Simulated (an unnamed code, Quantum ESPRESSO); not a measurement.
**GeBr2 (invented, CdI2 type): band edges in two programs**

How far can the band-edge numbers of GeBr2 (invented, CdI2 type) be trusted? Compute them twice, with different programs.

Program: Quantum ESPRESSO 7.5 and the unnamed code. Level of theory: DFT LDA, scalar-relativistic, plane waves, PseudoDojo norm-conserving pseudopotentials. Results are calculated unless marked as measured.

## Step 1: Set-up

The structure is trigonal, space group P-3m1 (No. 164). The conventional cell has a = 3.916 Å, b = 3.916 Å, c = 6.113 Å, α = 90.00°, β = 90.00°, γ = 120.00°. Nearest to Ge lie 6 Br at 2.77 Å. Nearest to Br lie 3 Ge at 2.77 Å. Farther neighbours and most contacts between anions are not listed.

## Step 2: Ground state, Quantum ESPRESSO

The self-consistent density of the unstrained cell, on which its band runs build.

File scf.in:

```
&CONTROL
  calculation = 'scf'
  prefix      = 'x'
  outdir      = './tmp'
  pseudo_dir  = './pseudo'
  tprnfor     = .true.
  tstress     = .true.
/
&SYSTEM
  ibrav       = 0
  nat         = 3
  ntyp        = 2
  ecutwfc     = 78.0
  occupations = 'fixed'
  nbnd        = 16
/
&ELECTRONS
  conv_thr         = 1.0d-12
  mixing_beta      = 0.7
  electron_maxstep = 100
/
ATOMIC_SPECIES
 Ge     72.6300  Ge.upf
 Br     79.9040  Br.upf
CELL_PARAMETERS angstrom
     3.915731588    0.000000000    0.000000000
    -1.957865794    3.391123029    0.000000000
     0.000000000    0.000000000    6.112872137
ATOMIC_POSITIONS crystal
 Ge     0.000000000   0.000000000   0.000000000
 Br     0.333333333   0.666666667   0.261460147
 Br     0.666666667   0.333333333   0.738539853
K_POINTS automatic
 9 9 4 0 0 0
```

The run is started by

```console
OMP_NUM_THREADS=1 mpirun -n 4 pw.x -nk 4 -in scf.in > scf.out
```

The log of the run:

```text
Program PWSCF v.7.5

     This program is part of the open-source Quantum ESPRESSO suite
     for quantum simulation of materials; please cite
         "P. Giannozzi et al., J. Phys.:Condens. Matter 21 395502 (2009);
         "P. Giannozzi et al., J. Phys.:Condens. Matter 29 465901 (2017);
         "P. Giannozzi et al., J. Chem. Phys. 152 154105 (2020);
     in publications or presentations arising from this work. More details at

     Message from routine setup:
     using ibrav=0 with symmetry is DISCOURAGED, use correct ibrav instead

     G-vector sticks info
     --------------------
     sticks:   dense  smooth     PW     G-vecs:    dense   smooth      PW
     Sum        1165    1165    349                50921    50921    7823

     Using Slab Decomposition

     bravais-lattice index     =            0
     lattice parameter (alat)  =       7.3997  a.u.
     unit-cell volume          =     547.7702 (a.u.)^3
     number of atoms/cell      =            3
     number of atomic types    =            2
     number of electrons       =        28.00
     number of Kohn-Sham states=           16
     kinetic-energy cutoff     =      78.0000  Ry
     charge density cutoff     =     312.0000  Ry
     scf convergence threshold =      1.0E-12
     mixing beta               =       0.7000
     number of iterations used =            8  plain     mixing
     Exchange-correlation= SLA  PW   NOGX NOGC
                           (   1   4   0   0   0   0   0)

     celldm(1)=   7.399660  celldm(2)=   0.000000  celldm(3)=   0.000000
     celldm(4)=   0.000000  celldm(5)=   0.000000  celldm(6)=   0.000000

     crystal axes: (cart. coord. in units of alat)
               a(1) = (   1.000000   0.000000   0.000000 )
               a(2) = (  -0.500000   0.866025   0.000000 )
               a(3) = (   0.000000   0.000000   1.561106 )

     reciprocal axes: (cart. coord. in units 2 pi/alat)
               b(1) = (  1.000000  0.577350 -0.000000 )
               b(2) = (  0.000000  1.154701  0.000000 )
               b(3) = (  0.000000 -0.000000  0.640571 )

     PseudoPot. # 1 for Ge read from file:
     ./pseudo/Ge.upf
     Pseudo is Norm-conserving + core correction, Zval = 14.0
     Using radial grid of 1524 points,  6 beta functions with:
                l(1) =   0
                l(2) =   0
                l(3) =   1
                l(4) =   1
                l(5) =   2
                l(6) =   2

     PseudoPot. # 2 for Br read from file:
     ./pseudo/Br.upf
     Pseudo is Norm-conserving + core correction, Zval =  7.0
     Using radial grid of 1084 points,  6 beta functions with:
                l(1) =   0
                l(2) =   0
                l(3) =   1
                l(4) =   1
                l(5) =   2
                l(6) =   2

     atomic species   valence    mass     pseudopotential
     Ge               14.00    72.63000     Ge( 1.00)
     Br                7.00    79.90400     Br( 1.00)

     12 Sym. Ops., with inversion, found

   Cartesian axes

     site n.     atom                  positions (alat units)
         1        Ge     tau(   1) = (   0.0000000   0.0000000   0.0000000  )
         2        Br     tau(   2) = (  -0.0000000   0.5773503   0.4081670  )
         3        Br     tau(   3) = (   0.5000000   0.2886751   1.1529390  )

     number of k points=    43
                       cart. coord. in units 2pi/alat
        k(    1) = (   0.0000000   0.0000000   0.0000000), wk =   0.0061728
        k(    2) = (   0.0000000   0.0000000   0.1601429), wk =   0.0123457
        k(    3) = (   0.0000000   0.0000000  -0.3202857), wk =   0.0061728
        k(    4) = (   0.0000000   0.1283001   0.0000000), wk =   0.0370370
        k(    5) = (   0.0000000   0.1283001   0.1601429), wk =   0.0370370
        k(    6) = (   0.0000000   0.1283001  -0.3202857), wk =   0.0370370
        k(    7) = (   0.0000000   0.2566001   0.0000000), wk =   0.0370370
        k(    8) = (   0.0000000   0.2566001   0.1601429), wk =   0.0370370
        k(    9) = (   0.0000000   0.2566001  -0.3202857), wk =   0.0370370
        k(   10) = (   0.0000000   0.3849002   0.0000000), wk =   0.0370370
        k(   11) = (   0.0000000   0.3849002   0.1601429), wk =   0.0370370
        k(   12) = (   0.0000000   0.3849002  -0.3202857), wk =   0.0370370
        k(   13) = (   0.0000000   0.5132002   0.0000000), wk =   0.0370370
        k(   14) = (   0.0000000   0.5132002   0.1601429), wk =   0.0370370
        k(   15) = (   0.0000000   0.5132002  -0.3202857), wk =   0.0370370
        k(   16) = (   0.1111111   0.1924501   0.0000000), wk =   0.0370370
[...]
k(   36) = (   0.3333333   0.5773503  -0.3202857), wk =   0.0123457
        k(   37) = (   0.0000000   0.1283001  -0.1601429), wk =   0.0370370
        k(   38) = (   0.0000000   0.2566001  -0.1601429), wk =   0.0370370
        k(   39) = (   0.0000000   0.3849002  -0.1601429), wk =   0.0370370
        k(   40) = (   0.0000000   0.5132002  -0.1601429), wk =   0.0370370
        k(   41) = (  -0.1111111   0.3207501  -0.1601429), wk =   0.0740741
        k(   42) = (  -0.1111111   0.4490502  -0.1601429), wk =   0.0740741
        k(   43) = (  -0.2222222   0.5132002  -0.1601429), wk =   0.0740741

     Dense  grid:    50921 G-vectors     FFT dimensions: (  45,  45,  72)

     Initial potential from superposition of free atoms

     starting charge      27.9993, renormalised to      28.0000
     Starting wfcs are   17 randomized atomic wfcs

     per-process dynamical memory:    50.2 Mb

     Self-consistent Calculation

     iteration #  1     ecut=    78.00 Ry     beta= 0.70
     Davidson diagonalization with overlap
     ethr =  1.00E-02,  avg # of iterations =  2.3

     Threshold (ethr) on eigenvalues was too large:
     Diagonalizing with lowered threshold

     Davidson diagonalization with overlap
     ethr =  1.85E-04,  avg # of iterations =  3.7

     total energy              =    -241.70181720 Ry
     estimated scf accuracy    <       0.04173584 Ry

     iteration #  2     ecut=    78.00 Ry     beta= 0.70
     Davidson diagonalization with overlap
     ethr =  1.49E-04,  avg # of iterations =  3.0

     total energy              =    -241.70819211 Ry
     estimated scf accuracy    <       0.05561340 Ry

     iteration #  3     ecut=    78.00 Ry     beta= 0.70
     Davidson diagonalization with overlap
     ethr =  1.49E-04,  avg # of iterations =  2.1

     total energy              =    -241.72002681 Ry
     estimated scf accuracy    <       0.00090729 Ry

     iteration #  4     ecut=    78.00 Ry     beta= 0.70
     Davidson diagonalization with overlap
[...]
estimated scf accuracy    <          4.9E-09 Ry

     iteration #  8     ecut=    78.00 Ry     beta= 0.70
     Davidson diagonalization with overlap
     ethr =  1.74E-11,  avg # of iterations =  3.0

     total energy              =    -241.72027189 Ry
     estimated scf accuracy    <          6.4E-10 Ry

     iteration #  9     ecut=    78.00 Ry     beta= 0.70
     Davidson diagonalization with overlap
     ethr =  2.28E-12,  avg # of iterations =  2.8

     total energy              =    -241.72027189 Ry
     estimated scf accuracy    <          2.5E-10 Ry

     iteration # 10     ecut=    78.00 Ry     beta= 0.70
     Davidson diagonalization with overlap
     ethr =  8.87E-13,  avg # of iterations =  2.0

     total energy              =    -241.72027189 Ry
     estimated scf accuracy    <          7.2E-12 Ry

     iteration # 11     ecut=    78.00 Ry     beta= 0.70
     Davidson diagonalization with overlap
     ethr =  1.00E-13,  avg # of iterations =  2.3

     total energy              =    -241.72027189 Ry
     estimated scf accuracy    <          1.7E-12 Ry

     iteration # 12     ecut=    78.00 Ry     beta= 0.70
     Davidson diagonalization with overlap
     ethr =  1.00E-13,  avg # of iterations =  1.0

     End of self-consistent calculation

          k = 0.0000 0.0000 0.0000 (  6381 PWs)   bands (ev):

   -19.5625 -19.5625 -19.5598 -19.5573 -19.5573 -10.5859  -9.7099  -2.7247
     2.9560   2.9560   2.9745   2.9745   3.2542   3.2829   6.9020   8.0820

          k = 0.0000 0.0000 0.1601 (  6368 PWs)   bands (ev):

   -19.5625 -19.5625 -19.5598 -19.5573 -19.5573 -10.4971  -9.8342  -2.5422
     2.2378   2.8677   2.8677   3.0836   3.0836   4.2457   6.7427   7.9758

          k = 0.0000 0.0000-0.3203 (  6416 PWs)   bands (ev):

   -19.5625 -19.5625 -19.5598 -19.5573 -19.5573 -10.3558 -10.0099  -2.3409
     1.7438   2.8326   2.8326   3.1398   3.1398   4.7003   6.5534   7.8743

          k = 0.0000 0.1283 0.0000 (  6378 PWs)   bands (ev):

   -19.5630 -19.5618 -19.5594 -19.5577 -19.5573 -10.5166  -9.6813  -2.7171
     1.9227   2.5115   2.5793   3.1852   3.3481   4.1333   7.2768   7.7945

          k = 0.0000 0.1283 0.1601 (  6394 PWs)   bands (ev):

   -19.5630 -19.5618 -19.5594 -19.5577 -19.5573 -10.4308  -9.7988  -2.5747
     1.9343   2.4993   2.7074   2.8813   3.0337   4.3922   7.2457   7.9186

          k = 0.0000 0.1283-0.3203 (  6380 PWs)   bands (ev):

   -19.5630 -19.5618 -19.5594 -19.5577 -19.5573 -10.2935  -9.9674  -2.4124
     1.7556   2.4307   2.6706   2.7586   3.0961   4.6294   7.0668   8.0660

          k = 0.0000 0.2566 0.0000 (  6378 PWs)   bands (ev):

   -19.5647 -19.5603 -19.5590 -19.5578 -19.5570 -10.3259  -9.6136  -2.7487
     0.9878   1.7714   2.1490   3.2196   3.2222   4.4811   7.3231   8.3151

          k = 0.0000 0.2566 0.1601 (  6380 PWs)   bands (ev):

   -19.5648 -19.5603 -19.5590 -19.5578 -19.5570 -10.2505  -9.7101  -2.7159
     1.4378   1.7178   2.2793   2.7151   3.0231   4.1265   7.8123   8.5565

          k = 0.0000 0.2566-0.3203 (  6376 PWs)   bands (ev):

[...]
k = 0.0000 0.3849 0.0000 (  6364 PWs)   bands (ev):

[...]
k = 0.0000 0.3849 0.1601 (  6385 PWs)   bands (ev):

[...]
k = 0.0000 0.3849-0.3203 (  6366 PWs)   bands (ev):

[...]
k = 0.0000 0.5132 0.0000 (  6378 PWs)   bands (ev):

[...]
k = 0.0000 0.5132 0.1601 (  6354 PWs)   bands (ev):

[...]
k = 0.0000 0.5132-0.3203 (  6358 PWs)   bands (ev):

[...]
k = 0.1111 0.1925 0.0000 (  6399 PWs)   bands (ev):

[...]
k = 0.1111 0.1925 0.1601 (  6390 PWs)   bands (ev):

[...]
k = 0.1111 0.1925-0.3203 (  6362 PWs)   bands (ev):

[...]
k = 0.1111 0.3208 0.0000 (  6380 PWs)   bands (ev):

[...]
k = 0.1111 0.3208 0.1601 (  6374 PWs)   bands (ev):

[...]
k = 0.1111 0.3208-0.3203 (  6382 PWs)   bands (ev):

[...]
k = 0.1111 0.4491 0.0000 (  6370 PWs)   bands (ev):

[...]
k = 0.1111 0.4491 0.1601 (  6371 PWs)   bands (ev):

[...]
k = 0.1111 0.4491-0.3203 (  6380 PWs)   bands (ev):

[...]
k = 0.1111 0.5774 0.0000 (  6370 PWs)   bands (ev):

[...]
k = 0.1111 0.5774 0.1601 (  6344 PWs)   bands (ev):

[...]
k = 0.1111 0.5774-0.3203 (  6358 PWs)   bands (ev):

[...]
k = 0.2222 0.3849 0.0000 (  6362 PWs)   bands (ev):

[...]
k = 0.2222 0.3849 0.1601 (  6364 PWs)   bands (ev):

[...]
k = 0.2222 0.3849-0.3203 (  6386 PWs)   bands (ev):

[...]
k = 0.2222 0.5132 0.0000 (  6349 PWs)   bands (ev):

[...]
k = 0.2222 0.5132 0.1601 (  6359 PWs)   bands (ev):

[...]
k = 0.2222 0.5132-0.3203 (  6360 PWs)   bands (ev):

[...]
k = 0.3333 0.5774 0.0000 (  6330 PWs)   bands (ev):

[...]
k = 0.3333 0.5774 0.1601 (  6345 PWs)   bands (ev):

[...]
k = 0.3333 0.5774-0.3203 (  6348 PWs)   bands (ev):

[...]
k = 0.0000 0.1283-0.1601 (  6394 PWs)   bands (ev):

[...]
k = 0.0000 0.2566-0.1601 (  6380 PWs)   bands (ev):

[...]
k = 0.0000 0.3849-0.1601 (  6385 PWs)   bands (ev):

[...]
k = 0.0000 0.5132-0.1601 (  6354 PWs)   bands (ev):

   -19.5686 -19.5604 -19.5595 -19.5552 -19.5545  -9.8011  -9.6041  -3.0980
    -0.0490   1.3655   1.6990   2.8403   2.9277   3.8042   7.6206   8.7115

          k =-0.1111 0.3208-0.1601 (  6374 PWs)   bands (ev):

   -19.5656 -19.5604 -19.5591 -19.5576 -19.5559 -10.0922  -9.6525  -2.7913
     0.5532   1.5077   1.8820   2.7174   3.1766   4.5234   7.5880   8.4119

          k =-0.1111 0.4491-0.1601 (  6371 PWs)   bands (ev):

   -19.5673 -19.5602 -19.5597 -19.5562 -19.5548  -9.8621  -9.5990  -3.0101
     0.0796   1.3575   1.5299   2.5835   3.0322   4.2538   7.7143   8.6454

          k =-0.2222 0.5132-0.1601 (  6359 PWs)   bands (ev):

   -19.5662 -19.5618 -19.5587 -19.5564 -19.5551  -9.7184  -9.5839  -3.1217
     0.2171   0.8594   1.2626   2.3434   2.8614   4.2945   8.1670   8.7456

     highest occupied, lowest unoccupied level (ev):     4.7003    6.5534

!    total energy              =    -241.72027189 Ry
     estimated scf accuracy    <          1.1E-13 Ry

     The total energy is the sum of the following terms:
     one-electron contribution =    -127.48071623 Ry
     hartree contribution      =      77.65143978 Ry
     xc contribution           =     -63.51116989 Ry
     ewald contribution        =    -128.37982555 Ry

     convergence has been achieved in  12 iterations

     Forces acting on atoms (cartesian axes, Ry/au):

     atom    1 type  1   force =     0.00000000   -0.00000000    0.00000000
     atom    2 type  2   force =    -0.00000000   -0.00000000   -0.00000270
     atom    3 type  2   force =     0.00000000    0.00000000    0.00000270

     Total force =     0.000004     Total SCF correction =     0.000001
     SCF correction compared to forces is large: reduce conv_thr to get better values

     Computing stress (Cartesian axis) and pressure

          total   stress  (Ry/bohr**3)                   (kbar)     P=        0.35
   0.00000360   0.00000000   0.00000000            0.53        0.00        0.00
   0.00000000   0.00000360   0.00000000            0.00        0.53        0.00
   0.00000000   0.00000000   0.00000004            0.00        0.00        0.01

     Writing all to output data dir ./tmp/x.save/ :
     XML data file, charge density, pseudopotentials, collected wavefunctions

   JOB DONE.
```

The job ended after 24 s (4 MPI ranks of Arm Neoverse V2, shared host; peak memory 0.11 GiB; 94 s of CPU time).

Numbers from this step:

| Item | Value |
| --- | --- |
| free energy | -3288.7718 eV |
| energy per atom | -1096.2573 eV |
| volume per atom | 27.06 Å³ |
| pressure | 0.03567 GPa |
| gap on the ground-state mesh | 1.853 eV |

At this level the gap is 1.85 eV on the k-mesh of the self-consistent run, which can miss the band edges.

[end of part 1 of 4]

[Launcher and loader lines and one remark on files are left out of these logs.]

[Logs are printed without paths, hosts, clocks, repeated set-up lines and the standing remarks that a program may print on its own settings, such as how far it seeks lower states.]

[Hosts, paths, dates, database ids (printed as entryN), source tags and the programs' standing remarks are cut or masked in the printed files.]
